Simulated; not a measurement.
# Spin valve Cu(111) / 2 Ni(111) / 4 Cu(111) / 2 Ni(111) / Cu(111) and its spacer series, part 2 of 3

How do magnetoresistance and coupling change with the spacer in Cu(111) / 2 Ni(111) / 4 Cu(111) / 2 Ni(111) / Cu(111)?

unnamed code; plane-wave DFT, PBE, PAW files, collinear spin; ballistic transport by layer matching (Landauer), zero bias; PAW set soft_1.

So far. Step 2 (Parallel, 4-layer spacer): The lead's potential steps by 6.6 meV from period to period, small in itself. The program estimates the junction's conductance to 4.8 % from the k-mesh, 0.4 % from the leads' distance from neutral and 4.8 % from their steps.

**3. Antiparallel, 4-layer spacer, alignment antiparallel**

The second film's moments are reversed.

Input file input.yaml:

```yaml
crystal:
  lattice:
    - [2.5561627297, 0.0, 0.0]
    - [-1.2780813649, 2.2137018601, 0.0]
    - [0.0, 0.0, 36.953300851]
  atoms:
    - { symbol: Cu, position: [0.0, 0.0, 0.0282396712] }
    - { symbol: Cu, position: [0.3333333333, 0.6666666667, 0.0847190135] }
    - { symbol: Cu, position: [0.6666666667, 0.3333333333, 0.1411983558] }
    - { symbol: Cu, position: [0.0, 0.0, 0.1976776982] }
    - { symbol: Ni, position: [0.3333333333, 0.6666666667, 0.2520785202], spin: 1.0 }
    - { symbol: Ni, position: [0.6666666667, 0.3333333333, 0.3044008221], spin: 1.0 }
    - { symbol: Cu, position: [0.0, 0.0, 0.3588016442] }
    - { symbol: Cu, position: [0.3333333333, 0.6666666667, 0.4152809865] }
    - { symbol: Cu, position: [0.6666666667, 0.3333333333, 0.4717603288] }
    - { symbol: Cu, position: [0.0, 0.0, 0.5282396712] }
    - { symbol: Ni, position: [0.3333333333, 0.6666666667, 0.5826404933], spin: -1.0 }
    - { symbol: Ni, position: [0.6666666667, 0.3333333333, 0.6349627951], spin: -1.0 }
    - { symbol: Cu, position: [0.0, 0.0, 0.6893636172] }
    - { symbol: Cu, position: [0.3333333333, 0.6666666667, 0.7458429595] }
    - { symbol: Cu, position: [0.6666666667, 0.3333333333, 0.8023223018] }
    - { symbol: Cu, position: [0.0, 0.0, 0.8588016442] }
    - { symbol: Cu, position: [0.3333333333, 0.6666666667, 0.9152809865] }
    - { symbol: Cu, position: [0.6666666667, 0.3333333333, 0.9717603288] }
magnetization:
  spin_polarized: true
kpoints:
  mp_grid: { grid: [19, 19, 1] }
hamiltonian:
  xc: pbe
  pseudopotentials: { kind: paw, paw: { folder: soft_1 } }
scf:
  occupations: { method: fermi_dirac, width: 0.05 }
output:
  transmission:
    leads: [[0, 1]]
    kmesh: [28, 28]
    e_range: [-0.27, 0.27]
    de: 0.036
  write_potential: true
  write_density: true
  volumetric_format: npy
  elf: true
```

Started as:

```
> dft run input.yaml --threads 8 --pin off --max-ram 15360MiB --backend cpu --events-out ev --progress --plain --runs-dir out
```

Numbers of over 12 decimals in the logs are rounded to 6 here.

Log:

```text
[...]
Crystal: 18 atoms, lattice volume = 209.103 Å³
Basis set: ecut = 420 eV, 4173 PW (Γ)
Bands: 206, of which v1, the nominal top of the filled ones, is band 169 counted from 1 (168 counted from 0)
Symmetry: 6 space group operations
[...]
k-points: 40 of 361 (time reversal used)
[...]
Starting moments: Σ|m| = 4 μB on 4 of 18 sites
Starting magnetic order: antiferromagnet; an inversion exchanges its spin sublattices: spin-degenerate at every k-point
[...]
SCF iter   1: F=—  HF=-116120.759660 eV  |F-HF|=—  |Δ(HF+E_count)|=         —  Δρ=1.67e-1 (↑1.67e-1 ↓1.67e-1)  dr2=4.30e2  dr2_m=6.53e0  M=0.000 μB ∫|m|=0.504 μB  β_m=0.30  ethr=3.10e-3  ⟨swp⟩=4.5  Hψ=50647  notcnv=0  defer=379
[...]
SCF iter  27: F=-116111.310781 eV  HF=-116111.310781 eV  |F-HF|=5.74e-8  |Δ(HF+E_count)|=   2.24e-9  Δρ=2.83e-6 (↑2.49e-6 ↓2.83e-6)  dr2=6.20e-8  dr2_m=2.71e-9  M=-0.000 μB ∫|m|=2.150 μB  ethr=1.54e-11  ⟨swp⟩=8.0  Hψ=65565  notcnv=0
SCF 1 converged in 27 iterations: F = -116111.310781 eV  dr2 = 6.20e-8
[...]
transmission: 864 of 8640 steps passed
transmission: 1728 of 8640 steps passed
[...]
transmission: 8640 of 8640 steps passed
SCF converged after 27 iterations
Magnetization: -0.0000 μB (169.0000 up, 169.0000 down)
Absolute magnetization: 2.1646 μB (∫|ρ↑−ρ↓|, with the PAW one-centre terms)
[...]
Per-site moments (μB) at R_I (Å): [(0.000397738, 1.054417), (-0.00108546, 1.054417), (-0.00248978, 1.054417), (-0.0020649, 1.028710), (0.480896, 1.003346), (0.480140, 1.003346), (-0.00234065, 1.028710), (-0.00125081, 1.054417), (0.0012509, 1.054417), (0.00234086, 1.028710), (-0.480143, 1.003346), (-0.480899, 1.003346), (0.00206508, 1.028710), (0.00248983, 1.054417), (0.00108548, 1.054417), (-0.000397742, 1.054417), (-7.088830420970685e-5, 1.054417), (7.089662601666386e-5, 1.054417)]
Free energy (F): -116111.310781 eV
[...]
Internal energy: -116111.205877 eV  (E = F + TS)
E sigma→0 (E₀):  -116111.258329 eV
Entropy (-TS):   -0.104904 eV (-5.828 meV/atom)
Fermi energy:    16.624737 eV
[...]
--- Band table (eV; the first three rows and the last of 80) ---
  k-point 0 ↑: bands = [... 165 lower, 15.1560, 15.1560, 15.2751, 15.3370, 15.3370, 15.5908, 15.5908, 15.6460, ... 33 higher]
  k-point 1 ↑: bands = [... 165 lower, 15.1802, 15.2251, 15.3451, 15.3609, 15.5410, 15.5874, 15.6220, 15.7550, ... 33 higher]
  k-point 2 ↑: bands = [... 165 lower, 15.2527, 15.3377, 15.4324, 15.4681, 15.5823, 15.6480, 15.8800, 16.0090, ... 33 higher]
  k-point 39 ↓: bands = [... 165 lower, 19.3185, 19.6052, 19.7394, 19.9235, 20.1893, 20.2550, 20.3585, 20.4005, ... 33 higher]
--- Transmission ---
  basis      : 55 plane waves across, 54 finite elements along
  points     : 80, standing for a mesh of 28 x 28
[...]
filled         : 16.9 meV over the level at which it is neutral
    channels       : 7.844388e-1 up, 7.844388e-1 down
[...]
slowest decay  : 0.0443 /Å at (0.0714, 0.0357)
  junction   : crystal 0 to crystal 0, -1.39 to 33.48 Å
    transmission   : 4.309944e-1 up, 4.310463e-1 down
[...]
resistance     : 8.1041e-4 Ω µm² beyond half of each lead's own
```

Run time: 3.7 min. Hardware: 8 threads of Intel Xeon at 2.70GHz, shared host; peak memory 3.8 GiB.

This step gave:

```yaml
free_energy: -116111.3108 eV
energy_at_zero_smearing: -116111.2583 eV
fermi_energy: 16.62 eV
absolute_magnetization: 2.165 μB
step_of_the_lead_s_potential: 6.4 meV
estimated_errors_of_the_lead_s_conductance: 0, 3.5, 0.2 % (band edges, k-mesh, distance from neutral)
lead_conductance_per_cell: 0.7888 G₀
conductance_of_the_junction: 5.76e14 S/m²
junction_conductance_per_cell: 0.4206 G₀
estimated_errors_of_the_junction_s_conductance: 1.1, 0, 4.1, 6.1, 1.3 % (energy step, band edges, k-mesh, leads' steps, distance from neutral)
area_resistance_that_the_stack_adds_contact_term_taken_off_spin_by_spin: 0.8104 fΩ m²
```

Per spin. Transmission, zone mean, T up = T down against energy, zero at the Fermi level:

| energy (eV) | transmission, zone mean, T up = T down |
| --- | --- |
| -0.270 | 0.470 |
| -0.234 | 0.489 |
| -0.198 | 0.490 |
| -0.162 | 0.475 |
| -0.126 | 0.454 |
| -0.090 | 0.430 |
| -0.054 | 0.405 |
| -0.018 | 0.391 |
| 0.018 | 0.431 |
| 0.054 | 0.456 |
| 0.090 | 0.468 |
| 0.126 | 0.476 |
| 0.162 | 0.491 |
| 0.198 | 0.509 |
| 0.234 | 0.530 |
| 0.270 | 0.551 |

Transmission over k1 and k2. At -0.0180 eV from the Fermi level (the log's summary may quote the solved energy on the other side of it), spin up.

Ten even steps from '0' (0.000) to '9' (0.996), each cell a mean:
```
4766432112346675100000000000
5678885201477887430000000000
6479996433357999753000000000
2278999555555999873100000000
0145689844543799654210000000
0112456773333497453101000000
1111454457211294355302110000
5253465422700071245543535100
6477554331000000023455675710
4679876431000000002357898752
6779999887700000007889999966
4367998753200000000135789976
5026686544320000000133456775
6002545345432150005134554462
2000012214553391112743564121
0000000101454694233387554101
0000000012456997344459975441
1000000002378999555556998772
5000000000447999654334699974
6000000000055789864103688976
4000000000001577653211345766
6326410001462475475211125745
```
Columns: k1 (b1) from -0.5 to 0.464; rows upwards: k2 (b2) from -0.5 to 0.464.

Transmission over k1 and k2. At -0.0180 eV from the Fermi level (the log's summary may quote the solved energy on the other side of it), spin down.

Ten even steps from '_' (0.000) to '@' (0.996), each cell a mean:
```
==##****==--::....::--==****##++..______________________
++**##%%%%%%++::__..==####%%%%##==--____________________
**==##@@@@@@**==------++##@@@@@@##++--__________________
::::##%%@@@@@@++++++++++++@@@@@@%%##--..________________
__..==++**%%@@%%====++==--##@@@@**++==::..______________
__....::==++**####--------==@@##==++--..__..____________
........==++====++##::....::@@==--++++--__::....________
++::++--==**++==::::##______##..::==++++==--++--++..____
**==####++++==----..______________::--==++++**##++##..__
==**##@@%%##**==--..________________::--++##%%@@%%##++::
**####@@@@@@@@%%%%####______________##%%%%@@@@@@@@@@****
==--**##@@@@%%##++--::________________..--++##%%@@@@##**
++__::****%%**++====--::______________..----==++**####++
**____::++==++--==++==--::..++______++..--==++++====**::
::________..::::..==++++----@@......::##==--++**==..::..
______________..__..==++==**@@==::------%%##++++==..__..
________________..::==++**@@@@##--======++@@@@##++====..
..________________::--##%%@@@@@@++++++++++**@@@@%%####::
++__________________====##@@@@@@**++==----==**@@@@@@##==
**____________________++++##%%@@%%**==..__--**%%%%@@##**
==______________________..++####**++--::....--==++##****
**--::**==..______..==**::==##++==##++::......::++##==++
```
Columns: k1 (b1) from -0.5 to 0.464; rows upwards: k2 (b2) from -0.5 to 0.464.

Spin density in the ca plane at fractional y = 0.333, with atoms of Cu and Ni within 0.2 Å of it.

Ten even steps from '0' (-1.4 e/Å³) to '9' (0.0 e/Å³), each cell a mean:
```
99999999999999999999999999999989999999999999
99999999999999999999999999999846999999999999
99999999999999999999999999999703999999999999
99999999999999999999999999999867999999999999
99999999999999999999999999999999999999999999
99999999999999999999999999999999999999999999
99999999999999999999999999999999999999999999
99999999999999999999999999999999999999999999
```
Columns run along c (16.0 Å, from fractional 0.34 to 0.77 of the cell), rows up along a (2.6 Å). Atoms in or near the plane, at fractional coordinates: Cu at (0.47, 0.67), Ni at (0.63, 0.67).

Valence density in the ca plane at fractional y = 0.333, with atoms of Cu and Ni within 0.2 Å of it. It is the smooth field of the valence electrons, not physical close to the nuclei.

Ten steps, logarithmic in the rise over the least value, from '0' (0 e/Å³) to '9' (48 e/Å³), each cell a mean:
```
00000000000024420000000000001354100000000000
00000000000148851000000000002687300000000000
00000000000159961000000000002798400000000000
00000000000037741000000000001576300000000000
00100001100013320001000011000243100010000110
01210001210000000012200012100010000121001221
01220002210000000012210122100000001221001221
01210001110001100012100011100011000121001110
```
Columns run along c (16.0 Å, from fractional 0.01 to 0.44 of the cell), rows up along a (2.6 Å). Atoms in or near the plane, at fractional coordinates: Cu at (0.14, 0.67), Ni at (0.30, 0.67).

ELF in the ca plane at fractional y = 0.333, with atoms of Cu and Ni within 0.2 Å of it. It is the smooth field of the valence electrons, not physical close to the nuclei.

Ten even steps from '0' (0.15) to '9' (0.94), each cell a mean:
```
10000100000000000000001000010021000000000000
11000110111002300110001111110386101100010011
11111111111004600011111111210498201111111111
11000100011001200110001000110265101100010001
00000000000000000000001000000011000000000000
00000000000000000000000000001000010000000000
00000000000110001000000000001100100000000000
00000000000000000000000000000000000000000000
```
Columns run along c (16.0 Å, from fractional 0.34 to 0.77 of the cell), rows up along a (2.6 Å). Atoms in or near the plane, at fractional coordinates: Cu at (0.47, 0.67), Ni at (0.63, 0.67).

The conductance of the junction is 5.8e14 S/m², 16 % under the 6.8e14 S/m² of the last finished run.

**4. Magnetoresistance, 4-layer spacer**

This step: plane-wave DFT, PBE, PAW files, collinear spin; ballistic transport by layer matching (Landauer), zero bias; (parallel - antiparallel) / antiparallel conductance; PAW set soft_1.

Numbers from this step:

```yaml
parallel: 6.83e14
antiparallel: 5.76e14
magnetoresistance: 18.53 %
```

Parallel films pass 0.683 and antiparallel ones 0.576×10¹⁵ S/m², a magnetoresistance of 19 %: one spin passes both films easily only when they are parallel.

**5. Coupling energy, 4-layer spacer**

This step: plane-wave DFT, PBE, PAW files, collinear spin; ballistic transport by layer matching (Landauer), zero bias; (E parallel - E antiparallel) / 2A, printed in mJ/m^2; PAW set soft_1.

Numbers from this step:

| Item | Value |
| --- | --- |
| E parallel less E antiparallel | 0.002214 eV |
| coupling of the two films | 3.135 mJ/m² |

The antiparallel state lies lower, by 2.2 meV per cell.

**6. Parallel, 5-layer spacer, spacer layers 5**

The spacer grows to 5 layers, parallel moments first.

This step: plane-wave DFT, PBE, PAW files, collinear spin; ballistic transport by layer matching (Landauer), zero bias; PAW set soft_1.

System of this step: Cu(111) / 2 Ni(111) / 5 Cu(111) / 2 Ni(111) / Cu(111). The cell holds 18 atoms: 14 Cu and 4 Ni. Cell: a = 2.556 Å, b = 2.556 Å, c = 36.953 Å, α = 90.0°, β = 90.0°, γ = 120.0°. It derives from Cu and Ni. Regions: lead, 9 atoms (9 Cu); films, 9 atoms (4 Ni and 5 Cu). The structure is stacked along c, and the current runs across the ab planes.

Edit input.yaml of step 3 so:

```diff
@@ -16,5 +16,5 @@
     - { symbol: Cu, position: [0.0, 0.0, 0.5282396712] }
-    - { symbol: Ni, position: [0.3333333333, 0.6666666667, 0.5826404933], spin: -1.0 }
-    - { symbol: Ni, position: [0.6666666667, 0.3333333333, 0.6349627951], spin: -1.0 }
-    - { symbol: Cu, position: [0.0, 0.0, 0.6893636172] }
+    - { symbol: Cu, position: [0.3333333333, 0.6666666667, 0.5847190135] }
+    - { symbol: Ni, position: [0.6666666667, 0.3333333333, 0.6391198356], spin: 1.0 }
+    - { symbol: Ni, position: [0.0, 0.0, 0.6914421374], spin: 1.0 }
     - { symbol: Cu, position: [0.3333333333, 0.6666666667, 0.7458429595] }
@@ -42,2 +42 @@
   volumetric_format: npy
-  elf: true
```

Log:

```text
[...]
Crystal: 18 atoms, lattice volume = 209.103 Å³
Basis set: ecut = 420 eV, 4173 PW (Γ)
Bands: 206, of which v1, the nominal top of the filled ones, is band 169 counted from 1 (168 counted from 0)
Symmetry: 12 space group operations
[...]
k-points: 40 of 361
[...]
Starting moments: Σ|m| = 4 μB on 4 of 18 sites
[...]
points     : 80, standing for a mesh of 28 x 28
[...]
filled         : 19.6 meV over the level at which it is neutral
    channels       : 7.844388e-1 up, 7.844388e-1 down
[...]
slowest decay  : 0.0459 /Å at (0.0714, 0.0357)
  junction   : crystal 0 to crystal 0, -0.70 to 34.17 Å
    transmission   : 5.662584e-1 up, 4.041794e-1 down
[...]
resistance     : 4.9186e-4 Ω µm² beyond half of each lead's own
[key lines of the parts left out:]
SCF converged after 28 iterations
Magnetization: 1.7757 μB (169.8879 up, 168.1121 down)
Free energy (F): -116111.309182 eV
Fermi energy:    16.628279 eV
```

Elapsed: 2.5 min, on 8 threads; peak memory 3.6 GiB; 17 min of CPU time.

Numbers from this step:

```
free energy                                                                : -116111.3092 eV
energy at zero smearing                                                    : -116111.2565 eV
Fermi energy                                                               : 16.63 eV
magnetization                                                              : 1.776 μB
absolute magnetization                                                     : 2.194 μB
step of the lead's potential                                               : 8.6 meV
estimated errors of the lead's conductance                                 : 0, 3.5, 0.3 % (band edges, k-mesh, distance from neutral)
lead conductance per cell                                                  : 0.7885 G₀
conductance of the junction                                                : 6.78e14 S/m²
junction conductance per cell                                              : 0.4954 G₀
estimated errors of the junction's conductance                             : 0.2, 0, 4.2, 6.9, 0.3 % (energy step, band edges, k-mesh, leads' steps, distance from neutral)
area resistance that the stack adds (contact term taken off, spin by spin) : 0.4919 fΩ m²
```

Per spin. Transmission, zone mean against energy, zero at the Fermi level:

| energy (eV) | T up | T down |
| --- | --- | --- |
| -0.270 | 0.584 | 0.547 |
| -0.234 | 0.614 | 0.563 |
| -0.198 | 0.581 | 0.537 |
| -0.162 | 0.586 | 0.531 |
| -0.126 | 0.593 | 0.493 |
| -0.090 | 0.604 | 0.471 |
| -0.054 | 0.569 | 0.416 |
| -0.018 | 0.562 | 0.427 |
| 0.018 | 0.566 | 0.404 |
| 0.054 | 0.581 | 0.429 |
| 0.090 | 0.600 | 0.484 |
| 0.126 | 0.622 | 0.484 |
| 0.162 | 0.653 | 0.442 |
| 0.198 | 0.684 | 0.472 |
| 0.234 | 0.652 | 0.511 |
| 0.270 | 0.623 | 0.549 |

The conductance of the junction is 6.8e14 S/m², 18 % over the 5.8e14 S/m² of the last finished run.

**7. Antiparallel, 5-layer spacer, spacer layers 5, alignment antiparallel**

The second film's moments are reversed.

Edit input.yaml of step 6 so:

```diff
@@ -17,4 +17,4 @@
     - { symbol: Cu, position: [0.3333333333, 0.6666666667, 0.5847190135] }
-    - { symbol: Ni, position: [0.6666666667, 0.3333333333, 0.6391198356], spin: 1.0 }
-    - { symbol: Ni, position: [0.0, 0.0, 0.6914421374], spin: 1.0 }
+    - { symbol: Ni, position: [0.6666666667, 0.3333333333, 0.6391198356], spin: -1.0 }
+    - { symbol: Ni, position: [0.0, 0.0, 0.6914421374], spin: -1.0 }
     - { symbol: Cu, position: [0.3333333333, 0.6666666667, 0.7458429595] }
```

Log:

```text
[...]
Crystal: 18 atoms, lattice volume = 209.103 Å³
Basis set: ecut = 420 eV, 4173 PW (Γ)
Bands: 206, of which v1, the nominal top of the filled ones, is band 169 counted from 1 (168 counted from 0)
Symmetry: 6 space group operations
[...]
k-points: 40 of 361 (time reversal used)
[...]
Starting moments: Σ|m| = 4 μB on 4 of 18 sites
[...]
points     : 80, standing for a mesh of 28 x 28
[...]
filled         : 19.9 meV over the level at which it is neutral
    channels       : 7.844388e-1 up, 7.844388e-1 down
[...]
slowest decay  : 0.0459 /Å at (0.0714, 0.0357)
  junction   : crystal 0 to crystal 0, -0.70 to 34.17 Å
    transmission   : 4.385505e-1 up, 4.386558e-1 down
[...]
resistance     : 7.8356e-4 Ω µm² beyond half of each lead's own
[key lines of the parts left out:]
SCF converged after 24 iterations
Magnetization: 0.0000 μB (169.0000 up, 169.0000 down)
Free energy (F): -116111.307217 eV
Fermi energy:    16.628079 eV
```

Elapsed: 3.2 min, on 8 threads; peak memory 3.7 GiB.

Numbers from this step:

| Property | Result |
| --- | --- |
| free energy | -116111.3072 eV |
| energy at zero smearing | -116111.2538 eV |
| absolute magnetization | 2.185 μB |
| step of the lead's potential | 8.5 meV |
| conductance of the junction | 5.85e14 S/m² |
| junction conductance per cell | 0.4271 G₀ |
| estimated errors of the junction's conductance | 1.4, 0, 4.6, 9.3, 1.7 % (energy step, band edges, k-mesh, leads' steps, distance from neutral) |
| area resistance that the stack adds (contact term taken off, spin by spin) | 0.7836 fΩ m² |

Per spin. Transmission, zone mean, T up = T down against energy, zero at the Fermi level:

| energy (eV) | transmission, zone mean, T up = T down |
| --- | --- |
| -0.270 | 0.479 |
| -0.234 | 0.508 |
| -0.198 | 0.511 |
| -0.162 | 0.506 |
| -0.126 | 0.469 |
| -0.090 | 0.437 |
| -0.054 | 0.412 |
| -0.018 | 0.389 |
| 0.018 | 0.439 |
| 0.054 | 0.478 |
| 0.090 | 0.461 |
| 0.126 | 0.467 |
| 0.162 | 0.475 |
| 0.198 | 0.498 |
| 0.234 | 0.526 |
| 0.270 | 0.559 |

The conductance of the junction is 5.8e14 S/m², 14 % under the 6.8e14 S/m² of the last finished run.

**8. Magnetoresistance, 5-layer spacer**

This step: plane-wave DFT, PBE, PAW files, collinear spin; ballistic transport by layer matching (Landauer), zero bias; (parallel - antiparallel) / antiparallel conductance; PAW set soft_1.

This step gave:

- parallel: 6.78e14
- antiparallel: 5.85e14
- magnetoresistance: 15.99 %

Parallel films pass 0.678 and antiparallel ones 0.585×10¹⁵ S/m², a magnetoresistance of 16 %: one spin passes both films easily only when they are parallel.

**9. Coupling energy, 5-layer spacer**

This step: plane-wave DFT, PBE, PAW files, collinear spin; ballistic transport by layer matching (Landauer), zero bias; (E parallel - E antiparallel) / 2A, printed in mJ/m^2; PAW set soft_1.

Numbers from this step:

```
E parallel less E antiparallel : -0.002699 eV
coupling of the two films      : -3.821 mJ/m²
```

The parallel state lies lower, by 2.7 meV per cell.

[end of part 2 of 3]

[Logs are printed without paths, hosts, clocks, repeated set-up lines and the standing remarks that a program may print on its own settings, such as how far it seeks lower states.]

[Hosts, paths, dates, database ids (printed as entryN), source tags and the programs' standing remarks are cut or masked in the printed files.]
